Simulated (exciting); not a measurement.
**AlN: the Al K edge from the Bethe–Salpeter equation**

Wanted: the near-edge spectrum and the bound core excitons at the Al K edge of AlN.

Calculated with exciting sodium; X-ray absorption, core-level Bethe-Salpeter equation, exchange and statically screened direct term, Tamm-Dancoff, all-electron LAPW+lo PBE.

## Step 1: The starting structure

Symmetry: F-43m, No. 216, cubic system. Conventional cell: a = 4.368 Å, b = 4.368 Å, c = 4.368 Å, α = 90.00°, β = 90.00°, γ = 90.00°. Nearest to Al lie 4 N at 1.89 Å. Nearest to N lie 4 Al at 1.89 Å. Farther neighbours and most contacts between anions are not listed.

As a file:

```xyz
2
Lattice="0.0000 2.1840 2.1840 2.1840 0.0000 2.1840 2.1840 2.1840 0.0000" Properties=species:S:1:pos:R:3 pbc="T T T"
Al    0.0000    0.0000    0.0000
N     1.0920    1.0920    1.0920
```

Differences between curves are given as r.m.s. difference over r.m.s. height.

## Step 2: The self-consistent potential

The species files are the program's own, with muffin-tin radii set in the input.

input.xml

```
<input>
  <title>AlN</title>
  <structure speciespath="." autormt="false" epslat="1.0e-5">
    <crystal>
      <basevect>0.0000000000 4.1271496848 4.1271496848</basevect>
      <basevect>4.1271496848 0.0000000000 4.1271496848</basevect>
      <basevect>4.1271496848 4.1271496848 0.0000000000</basevect>
    </crystal>
    <species speciesfile="Al.xml" rmt="2.010">
      <atom coord="0.0000000000 0.0000000000 0.0000000000"/>
    </species>
    <species speciesfile="N.xml" rmt="1.457">
      <atom coord="0.2500000000 0.2500000000 0.2500000000"/>
    </species>
  </structure>
  <groundstate do="fromscratch" xctype="GGA_PBE" ngridk="6 6 6" rgkmax="7" gmaxvr="14" nempty="8" swidth="0.001" maxscl="100" epsengy="1e-5"/>
</input>
```

Started as:

```bash
OMP_NUM_THREADS=1 mpirun -n 2 exciting
```

Numbers of over 12 decimals in the logs are rounded to 6 here.

The program printed:

```text
EXCITING SODIUM started
********************************************************************************
* Ground-state run starting from atomic densities                              *
********************************************************************************
+ Starting initialization                                                      +
[... lattice and species ...]
 Spin treatment                             :    spin-unpolarised
 Number of Bravais lattice symmetries       :      48
[...]
valence-band maximum at    1      0.0000  0.0000  0.0000
     conduction-band minimum at   16      0.5000  0.5000  0.0000
+ Self-consistent loop stopped                                                 +
 STATE.OUT is written
********************************************************************************
* Groundstate module stopped                                                   *
********************************************************************************
 Total time spent (seconds)                 :        14.48
| EXCITING SODIUM stopped                                                      =
[key lines of the parts left out:]
Total energy                               :      -297.68534311
Fermi energy                               :         0.27426987
```

Wall time 16 s (2 MPI ranks of Arm Neoverse V2, shared host).

The mesh shows a gap of 3.33 eV. Core levels (Dirac, from the valence top):

```tsv
atom	level	energy (eV)
Al	1s1/2	-1503.1
Al	2s1/2	-100.4
N	1s1/2	-373.5
```

## Step 3: A richer basis for the empty states

Each species file gets more local orbitals, built from u and its energy derivative at 0.15 Ha and u at 0.9 Ha.

input.xml is that of step 2.

SPECIES.xml, added lines

```
<lo l="L">  <!-- L = 0, 1, 2 -->
  <wf matchingOrder="0" trialEnergy="0.1500" searchE="false"/>
  <wf matchingOrder="1" trialEnergy="0.1500" searchE="false"/>
  <wf matchingOrder="0" trialEnergy="0.9000" searchE="false"/>
</lo>
```

Started as:

```bash
OMP_NUM_THREADS=1 mpirun -n 2 exciting
```

The program printed:

```text
EXCITING SODIUM started
********************************************************************************
* Ground-state run starting from atomic densities                              *
********************************************************************************
+ Starting initialization                                                      +
[... lattice and species ...]
 Spin treatment                             :    spin-unpolarised
 Number of Bravais lattice symmetries       :      48
[...]
valence-band maximum at    1      0.0000  0.0000  0.0000
     conduction-band minimum at   16      0.5000  0.5000  0.0000
+ Self-consistent loop stopped                                                 +
 STATE.OUT is written
********************************************************************************
* Groundstate module stopped                                                   *
********************************************************************************
 Total time spent (seconds)                 :        13.06
| EXCITING SODIUM stopped                                                      =
[key lines of the parts left out:]
Total energy                               :      -297.68569771
Fermi energy                               :         0.27470141
```

Run time: 15 s. Hardware: 2 MPI ranks.

Against the first ground state the total energy moves by -5 meV an atom and the gap by 0.00 eV.

## Step 4: Screening, kernels and BSE for Al atom 1

The absorber has 4 N at 1.89 Å (tetrahedral, site symmetry -43m).

Edit input.xml of step 3 so:

```diff
@@ -15,3 +15,20 @@
   </structure>
-  <groundstate do="fromscratch" xctype="GGA_PBE" ngridk="6 6 6" rgkmax="7" gmaxvr="14" nempty="8" swidth="0.001" maxscl="100" epsengy="1e-5"/>
+  <groundstate do="skip" xctype="GGA_PBE" ngridk="6 6 6" rgkmax="7" gmaxvr="14" nempty="8" swidth="0.001" maxscl="100" epsengy="1e-5"/>
+  <xs xstype="BSE" ngridk="6 6 6" ngridq="6 6 6" vkloff="0.097 0.273 0.493" rgkmax="7" nempty="15" gqmax="3" lmaxapwwf="5" lmaxemat="2" broad="0.01654" tevout="true">
+    <energywindow intv="54.917 56.534" points="440"/>
+    <screening screentype="full" nempty="29"/>
+    <BSE xas="true" xasspecies="1" xasatom="1" xasedge="K" bsetype="singlet" nstlxas="1 11"/>
+    <qpointset>
+      <qpoint>0 0 0</qpoint>
+    </qpointset>
+    <plan>
+      <doonly task="xsgeneigvec"/>
+      <doonly task="writepmatxs"/>
+      <doonly task="scrgeneigvec"/>
+      <doonly task="scrwritepmat"/>
+      <doonly task="screen"/>
+      <doonly task="scrcoulint"/>
+      <doonly task="exccoulint"/>
+    </plan>
+  </xs>
 </input>
```

input.xml for the last start (plan only)

```
  <plan>
    <doonly task="bse"/>
  </plan>
```

Started as:

```bash
OMP_NUM_THREADS=1 mpirun -n 2 exciting
OMP_NUM_THREADS=2 exciting
```

The program printed:

```text
| EXCITING SODIUM started for task xsgeneigvec ( 301)                          =
One-shot GS runs for BSE calculations
One-shot GS runs for k+qmt/2 grids
Info(xsgeneigvec): Generating eigenvectors for Q-point      1
Info(xsgeneigvec): Generation of eigenvectors finished
| EXCITING SODIUM started for task writepmatxs ( 320)                          =
Info(writepmatxs): Momentum matrix elements finished
| EXCITING SODIUM started for task scrgeneigvec ( 401)                         =
One-shot GS runs for BSE calculations
One-shot GS runs for k+qmt/2 grids
[...]
Info(setup_bse_block): Setting up RR part of hamiltonian
Info(setup_bse_block): Singlet spin state
Info(bse): Diagonalizing RR Hamiltonian (TDA)
Info(bse): Invoking Lapack routine ZHEEVR
      4752 eigen solutions found in the interval:
         i1=       1 i2=    4752
Info(bse): Writing excition energies and oscillator strengths to text file.
Info(makespectrum_dist): Making spectrum using formula for coupling with time reversed AR basis.
Info(makespectrum_dist): Using formalism for vanishing momentum transfer.
Info(writederived): Writing quantities derived from the macroscopic dielectric function.
Info(bselauncher): Spectrum finished for iqmt=  1
Info(bselauncher): All done for BSE type singlet
```

Elapsed: 19 min, on 2 MPI ranks.

Wall time by task: xsgeneigvec 7 s, writepmatxs 10 s, scrgeneigvec 7.5 s, scrwritepmat 2.1 s, screen 2.8 min, scrcoulint 9.8 min, exccoulint 4.5 min, bse 83 s.

The Al K spectrum of Al atom 1 (energy from the Kohn–Sham onset, core level to the lowest empty state found on the meshes used, 1506.38 eV; the ground-state mesh sets it, and the shifted mesh has its lowest transition 0.26 eV above it; Im ε scaled to the maximum of the singlet run; cut below the end of the band set):

```tsv
E (eV)	Im ε
-3.0	0.02
-2.5	0.03
-2.0	0.04
-1.5	0.05
-1.0	0.09
-0.5	0.21
0.0	0.31
0.5	0.33
1.0	0.37
1.5	0.37
2.0	0.35
2.5	0.33
3.0	0.33
3.5	0.31
4.0	0.32
4.5	0.48
5.0	0.91
5.5	0.96
6.0	0.88
6.5	0.90
7.0	0.83
7.5	0.58
8.0	0.45
8.5	0.39
9.0	0.32
9.5	0.29
10.0	0.30
10.5	0.33
11.0	0.36
11.5	0.34
12.0	0.30
12.5	0.26
13.0	0.23
13.5	0.19
14.0	0.20
14.5	0.23
15.0	0.24
15.5	0.23
16.0	0.22
16.5	0.23
17.0	0.26
17.5	0.33
18.0	0.42
18.5	0.49
19.0	0.43
19.5	0.31
20.0	0.23
```

Maxima (height): 1.3 eV (0.37), 5.3 eV (1.00), 6.6 eV (0.91), 11.1 eV (0.36), 15.0 eV (0.24) and 18.6 eV (0.50).

The Hamiltonian has 4752 rows. The lowest groups of eigenvalues and the brightest ones, on the scale above (the program counts from the shifted mesh's onset, 0.26 eV higher). Core spinors bring spin-forbidden partners, so dark means forbidden by spin or by symmetry, and the shifted mesh splits states that symmetry would keep together:

```tsv
energy (eV)	states within 10 meV	relative strength
-0.308	2	0.44
-0.240	4	1.00
0.123	2	0.24
0.133	2	0.37
0.163	2	0.30
0.323	2	0.017
4.845	4	0.62
5.103	2	0.62
5.220	2	0.47
5.267	4	0.54
6.676	4	0.52
7.206	4	0.60
```

## Step 5: Independent particles

Edit input.xml of step 4 so:

```diff
@@ -19,3 +19,3 @@
     <screening screentype="full" nempty="29"/>
-    <BSE xas="true" xasspecies="1" xasatom="1" xasedge="K" bsetype="singlet" nstlxas="1 11"/>
+    <BSE xas="true" xasspecies="1" xasatom="1" xasedge="K" bsetype="IP" nstlxas="1 11"/>
     <qpointset>
@@ -24,9 +24,3 @@
     <plan>
-      <doonly task="xsgeneigvec"/>
-      <doonly task="writepmatxs"/>
-      <doonly task="scrgeneigvec"/>
-      <doonly task="scrwritepmat"/>
-      <doonly task="screen"/>
-      <doonly task="scrcoulint"/>
-      <doonly task="exccoulint"/>
+      <doonly task="bse"/>
     </plan>
```

Started as:

```bash
OMP_NUM_THREADS=2 exciting
```

The program printed:

```text
| EXCITING SODIUM started for task bse ( 445)                                  =
Info(bselauncher): Init time:    0.302773
Info(bselauncher): Setting up and diagonalizing BSE Hamiltonian.
Info(bselauncher): Using momentum transfer vectors from list :   1 to  1
Info(bselauncher): Distributing qmt-points over   1 processes.
Info(bselauncher): BSE type: IP
Info(bselauncher): Momentum transfer list index: iqmt=  1
Info(bselauncher): Momentum transfer: vqmtl=   0.000   0.000   0.000
Info(bse): Inspecting occupations...
Info(setranges_modxs): Number of non-reduced k-points:      216
[...]
highest unoccupied state:  18
  Opening gap with a scissor of:      0.000/H      0.000/eV
Info(select_transitions): Number of participating transitions:    4752
Info(bse): Selecting transitions...
Info(bse):bsegap (eV):  1506.633994
Info(bse): IP requested, nothing much to do
Info(bse): Writing excition energies and oscillator strengths to text file.
Info(makespectrum_dist): Making spectrum using formula for coupling with time reversed AR basis.
Info(makespectrum_dist): Using formalism for vanishing momentum transfer.
Info(writederived): Writing quantities derived from the macroscopic dielectric function.
Info(bselauncher): Spectrum finished for iqmt=  1
Info(bselauncher): All done for BSE type IP
```

Elapsed: 1.5 s, on 2 threads.

Maxima (height): 3.5 eV (0.15), 9.4 eV (0.74), 12.4 eV (0.56) and 15.5 eV (0.34). The spectrum differs from the singlet run by 76 % r.m.s. Moving the earlier curve by +3.5 eV leaves 35 %. The highest maximum lies at 9.4 eV (0.74), against 5.3 eV (1.00).

## Step 6: Exchange alone

Edit input.xml of step 5 so:

```diff
@@ -19,3 +19,3 @@
     <screening screentype="full" nempty="29"/>
-    <BSE xas="true" xasspecies="1" xasatom="1" xasedge="K" bsetype="IP" nstlxas="1 11"/>
+    <BSE xas="true" xasspecies="1" xasatom="1" xasedge="K" bsetype="RPA" nstlxas="1 11"/>
     <qpointset>
```

Started as:

```bash
OMP_NUM_THREADS=2 exciting
```

The program printed:

```text
| EXCITING SODIUM started for task bse ( 445)                                  =
Info(bselauncher): Init time:    0.303112
Info(bselauncher): Setting up and diagonalizing BSE Hamiltonian.
Info(bselauncher): Using momentum transfer vectors from list :   1 to  1
Info(bselauncher): Distributing qmt-points over   1 processes.
Info(bselauncher): BSE type: RPA
Info(bselauncher): Momentum transfer list index: iqmt=  1
Info(bselauncher): Momentum transfer: vqmtl=   0.000   0.000   0.000
Info(bse): Inspecting occupations...
Info(setranges_modxs): Number of non-reduced k-points:      216
[...]
Info(setup_bse_block): Setting up RR part of hamiltonian
Info(setup_bse_block): Using RPA approximation
Info(bse): Diagonalizing RR Hamiltonian (TDA)
Info(bse): Invoking Lapack routine ZHEEVR
      4752 eigen solutions found in the interval:
         i1=       1 i2=    4752
Info(bse): Writing excition energies and oscillator strengths to text file.
Info(makespectrum_dist): Making spectrum using formula for coupling with time reversed AR basis.
Info(makespectrum_dist): Using formalism for vanishing momentum transfer.
Info(writederived): Writing quantities derived from the macroscopic dielectric function.
Info(bselauncher): Spectrum finished for iqmt=  1
Info(bselauncher): All done for BSE type RPA
```

It took 81 s on 2 threads.

Maxima (height): 3.5 eV (0.15), 9.4 eV (0.74), 12.4 eV (0.56) and 15.5 eV (0.34). The spectrum is that of the independent-particle run within 1 %.

(Continued in part 2 of 2.)

[Banner, clock and machine lines of the logs are left out without a mark of their own.]

[Logs are printed without paths, hosts, clocks, repeated set-up lines and the standing remarks that a program may print on its own settings, such as how far it seeks lower states.]

[Hosts, paths, dates, database ids (printed as entryN), source tags and the programs' standing remarks are cut or masked in the printed files.]
